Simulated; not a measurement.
Entries from a set of simulations; values are calculated unless marked as measured.

```
Cu2W in the AlB2 type: Migdal–Eliashberg transition temperature
1.0
     4.21496    0.00000    0.00000
    -2.10748    3.65026    0.00000
     0.00000    0.00000    2.58306
W Cu
1 2
Direct
  0.00000 0.00000 0.00000
  0.33333 0.66667 0.50000
  0.66667 0.33333 0.50000
# method: DFT PBE, scalar-relativistic, plane waves, PAW; PAW set soft_1
# program: unnamed code
# settings of one run: cutoff 420 eV, 6×6×9 k-mesh, Methfessel-Paxton occupations, smearing width 0.2 eV, 18×18×20 scattering mesh, 3×3×3 q-mesh, PAW set soft 1
# cost: 8 runs, 39 min in all on 4 threads of Arm Neoverse V1, shared host (the runs of this entry)
# notes: The structure was built from a prototype and need not be the compound’s stable phase. The program’s warnings: eigensolver not converged and phonon interpolation lacks quadrupole term. The resistivity is not converged: the component that moves most changes by 22 % between the two finest meshes at 300 K. No spin–orbit coupling, which matters for W. The structure is a hand-built model. By the run’s own test λ is not converged in the fine mesh: it moves by 10 % between the two finest, and by up to 29 % in the other runs. The run’s transport test calls it not converged in the mesh; ρ(300 K) moves by 22 % in the component that moves most. [rest of the remark cut]
# meshes: q 3×3×3, k 6×6×9, scattering 18×18×20
# coupling constant λ: 0.455
# log mean phonon energy ħω_log: 14.1 meV
# Allen–Dynes Tc at μ* = 0.1: 1.36 K
# Allen–Dynes Tc at μ* = 0.13: 0.728 K
# anisotropic Eliashberg Tc at μ* = 0.1: 1.62 K
# anisotropic Eliashberg Tc at μ* = 0.13: 0.975 K
```

[Logs are printed without paths, hosts, clocks, repeated set-up lines and the standing remarks that a program may print on its own settings, such as how far it seeks lower states.]

[Hosts, paths, dates, database ids (printed as entryN), source tags and the programs' standing remarks are cut or masked in the printed files.]
